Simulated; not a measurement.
# Band gap of GeSe (puckered) from density functionals to GW, part 2 of 2

Wanted: a ladder of band gaps for GeSe (puckered), from density functionals to G0W0.

Density functionals, hybrids and G0W0, plane waves, PAW. Known limits of the many-body steps: finite bands, screening cutoff and k mesh; no spin-orbit coupling in G0W0.

So far. Step 3 (PBE+SOC on the 4×6×1 mesh): Over mesh and listed points the gap is 1.085 eV, from k = (0.400, 0.000, 0.000) to k = (0.000, 0.400, 0.000). The least direct gap found is 1.118 eV, at k = (0.400, 0.000, 0.000). On the 4×6×1 mesh alone the same run gives 1.813 eV, so that mesh misses an edge of PBE+SOC: 1.813 − 1.085 = +0.728 eV.

### Step 5. G0W0@PBE, 6×6×1 mesh, 925 empty bands, screening to 90 eV

G0W0 replaces the xc potential by a self-energy built once from the orbitals of the start. Levels are corrected in the window of bands that the input names, at points of the mesh.

This step: G0W0 on PBE, plane waves, PAW.

The input, input.yaml:

```yaml
crystal:
  lattice:
    - [4.2484537565, 0.0, 0.0]
    - [0.0, 3.9543661271, 0.0]
    - [0.0, 0.0, 28.4]
  atoms:
    - { symbol: Ge, position: [0.0958981502, 0.25, 0.4573275073] }
    - { symbol: Ge, position: [0.5958981502, 0.75, 0.5426724927] }
    - { symbol: Se, position: [0.5121018498, 0.75, 0.4542737325] }
    - { symbol: Se, position: [1.0121018498, 0.25, 0.5457262675] }
  periodic: [true, true, false]
kpoints:
  mp_grid: { grid: [6, 6, 1] }
hamiltonian:
  xc: pbe
scf:
  occupations: { method: fixed }
  convergence: { dr2_threshold: 1.0e-10 }
gw:
  n_empty_bands: 925
  ecut_chi: 90.0
  qp_bands: [v2, c2]
  qp_kpoints: band_edges
  screening: { model: contour_deformation }
```

Run with:

```bash
dft run input.yaml --threads 3 --pin off --max-ram 92160MiB --backend cuda --events-out ev --progress --plain --runs-dir out --devices 1 --max-vram 13GiB
```

Numbers of over 12 decimals in the logs are rounded to 6 here.

Log:

```text
GPUs: using 1 of 1 available (devices: 1).
[...]
GPU FFT provider: cuFFT
GPU libraries: cuBLAS 13.8.2, cuFFT 12.4.0, cuSOLVER 12.3.4
Crystal: 4 atoms, lattice volume = 477.118 Å³
Basis set: ecut = 420 eV, 9305 PW (Γ)
Bands: 36, of which v1, the nominal top of the filled ones, is band 30 counted from 1 (29 counted from 0)
Symmetry: 4 space group operations
[...]
k-points: 16 of 36 (time reversal used)
[...]
1    32     -1.6763    -8.8838    -3.9399   -13.1419  0.7051    -1.3538    -1.3582  root
[...]
12    29     -4.9419   -14.5829     0.1924   -14.0024  0.7243    -5.3343    -5.3300  root
    12    30     -4.9419   -14.5829     0.1924   -14.0024  0.7243    -5.3343    -5.3300  root
    12    31     -2.9153   -10.3715    -2.8749   -13.4828  0.7287    -2.6774    -2.6790  root
    12    32     -2.9153   -10.3715    -2.8749   -13.4828  0.7287    -2.6774    -2.6790  root
[key lines of the parts left out:]
SCF converged after 10 iterations
Free energy (F): -19528.933254 eV
Fermi energy:    -4.665232 eV
```

Run time: 3.2 min. Hardware: 1 × NVIDIA H100 80GB HBM3 (shared by 6 runs) with 3 threads of AMD EPYC 7R13 (Zen 3), shared host; peak memory 5.7 GiB.

Numbers from this step:

```
bands summed                                    : 955
plane waves in the screening matrix             : 919
G0W0 gap over the corrected points              : 2.197 eV
k of the valence top                            : 0.3333, 0, 0
k of the conduction bottom                      : 0, 0.3333, 0
starting gap on the mesh                        : 1.552 eV
Z at the valence top                            : 0.7222
Z at the conduction bottom                      : 0.7335
least direct G0W0 gap over the corrected points : 2.203 eV
```

Over 10 of 16 irreducible mesh points the G0W0 gap is 2.197 eV, from k = (0.333, 0.000, 0.000) to k = (0.000, 0.333, 0.000). The PBE gap of this run on the mesh is 1.552 eV. The two states that bound the G0W0 gap lie that far apart at the start, so the correction of the gap is 2.197 − 1.552 = +0.645 eV.

### Step 6. All levels together

Each gap is the least one over the points named; times are wall times on shared hosts, not benchmarks. A G0W0 time includes the run's own self-consistent start. Runs with listed points see these and the mesh alone, so an edge that moves elsewhere is missed. Rows marked * are further runs, not shown as steps, whose inputs differ from the G0W0 step on the same start in the columns given; solver thresholds can differ too.

```csv
level,mesh,"files, cutoff","bands summed, screening",points,gap (eV),valence top,conduction bottom,least direct gap (eV),time
PBE,4×6×1,"soft_2 PAW, 420 eV",-,mesh and path,1.113,"(0.400, 0.000, 0.000)","(0.000, 0.400, 0.000)",1.129,8.7 s
PBE+SOC,4×6×1,"soft_2 PAW, 420 eV",-,mesh and listed points,1.085,"(0.400, 0.000, 0.000)","(0.000, 0.400, 0.000)",1.118,9.6 s
HSE06,4×6×1,"soft_2 PAW, 420 eV",-,mesh and listed points,1.530,"(0.400, 0.000, 0.000)","(0.400, 0.000, 0.000)",1.530,47 s
G0W0@PBE*,6×6×1,"soft_2 PAW, 420 eV","413, 50 eV",10 of 16 irreducible mesh points,2.085,"(0.333, 0.000, 0.000)","(0.000, 0.333, 0.000)",2.116,56 s
G0W0@PBE,6×6×1,"soft_2 PAW, 420 eV","955, 90 eV",10 of 16 irreducible mesh points,2.197,"(0.333, 0.000, 0.000)","(0.000, 0.333, 0.000)",2.203,3.2 min
```

### Step 7. What came out

| Quantity | Value |
| --- | --- |
| PBE, over mesh and path | 1.113 eV |
| PBE+SOC, over mesh and listed points | 1.085 eV |
| HSE06, over mesh and listed points | 1.530 eV |
| G0W0@PBE (955 bands, 6×6×1), over 10 of 16 irreducible mesh points | 2.197 eV |
| known limits | finite bands, screening cutoff and k mesh; no spin-orbit coupling in G0W0 |

What this shows: The rows run from 1.085 eV (PBE+SOC) to 2.197 eV (G0W0@PBE (955 bands, 6×6×1)). They differ in mesh, bands and screening cutoff of G0W0 and the points over which the gap was sought as well as in level, so only pairs that share these are like for like. PBE+SOC against PBE: 1.085 − 1.113 = −0.028 eV, with the same mesh, set of files (read in its fully relativistic form for the spin-orbit run) and cutoff, and both edges at the same k points. The spin-orbit run sees mesh and listed points alone, so its gap is an upper bound: the coupling can move an edge off these points, the more so as this crystal has no centre of inversion, and the change over the zone, its sign included where it is small, is not known. G0W0@PBE (955 bands, 6×6×1) moves the gap of its own start on the mesh by 2.197 − 1.552 = +0.645 eV, between the same two levels. Over mesh and path, PBE puts the valence top at k = (0.400, 0.000, 0.000) and conduction bottom at k = (0.000, 0.400, 0.000), where no G0W0 correction was computed. The G0W0 gap over the whole zone is therefore not known from this run; at its settings it can only be equal to or under the 2.197 eV found, and no correction is carried over from another point. For the start itself the gap is 1.113 eV over mesh and path and 1.552 eV on the mesh of the G0W0 run, in runs that differ in mesh (4×6×1 and 6×6×1). What spin-orbit coupling does to the G0W0 levels was not computed, so no sum with the G0W0 gap is formed. For G0W0@PBE: from 413 bands and 50 eV to 955 bands and 90 eV the gap moves by 2.197 − 2.085 = +0.112 eV; bands and screening cutoff rise together, so their parts are not told apart. Two runs can't test a law of convergence, so the limit is not known. The G0W0 runs are scalar-relativistic. No pair of G0W0 runs that differ in the mesh alone is shown (6×6×1 is a supercell whose nearest images lie 24 Å apart), so the error from the mesh is not known here. G0W0 is shown with one set of atomic data (soft_2 PAW), so the error from the files is not known here.

[Paths, hosts, dates, memory and timing lines, banners, echoed tables and standing remarks are left out of the program output.]

[Logs are printed without paths, hosts, clocks, repeated set-up lines and the standing remarks that a program may print on its own settings, such as how far it seeks lower states.]

[Runs of the session that timed out or met a known fault of the program may be left out.]

[Cells called generated may have been cut or substituted from an entry of the Crystallography Open Database or the Materials Project.]

[Hosts, paths, dates, database ids (printed as entryN), source tags and the programs' standing remarks are cut or masked in the printed files.]
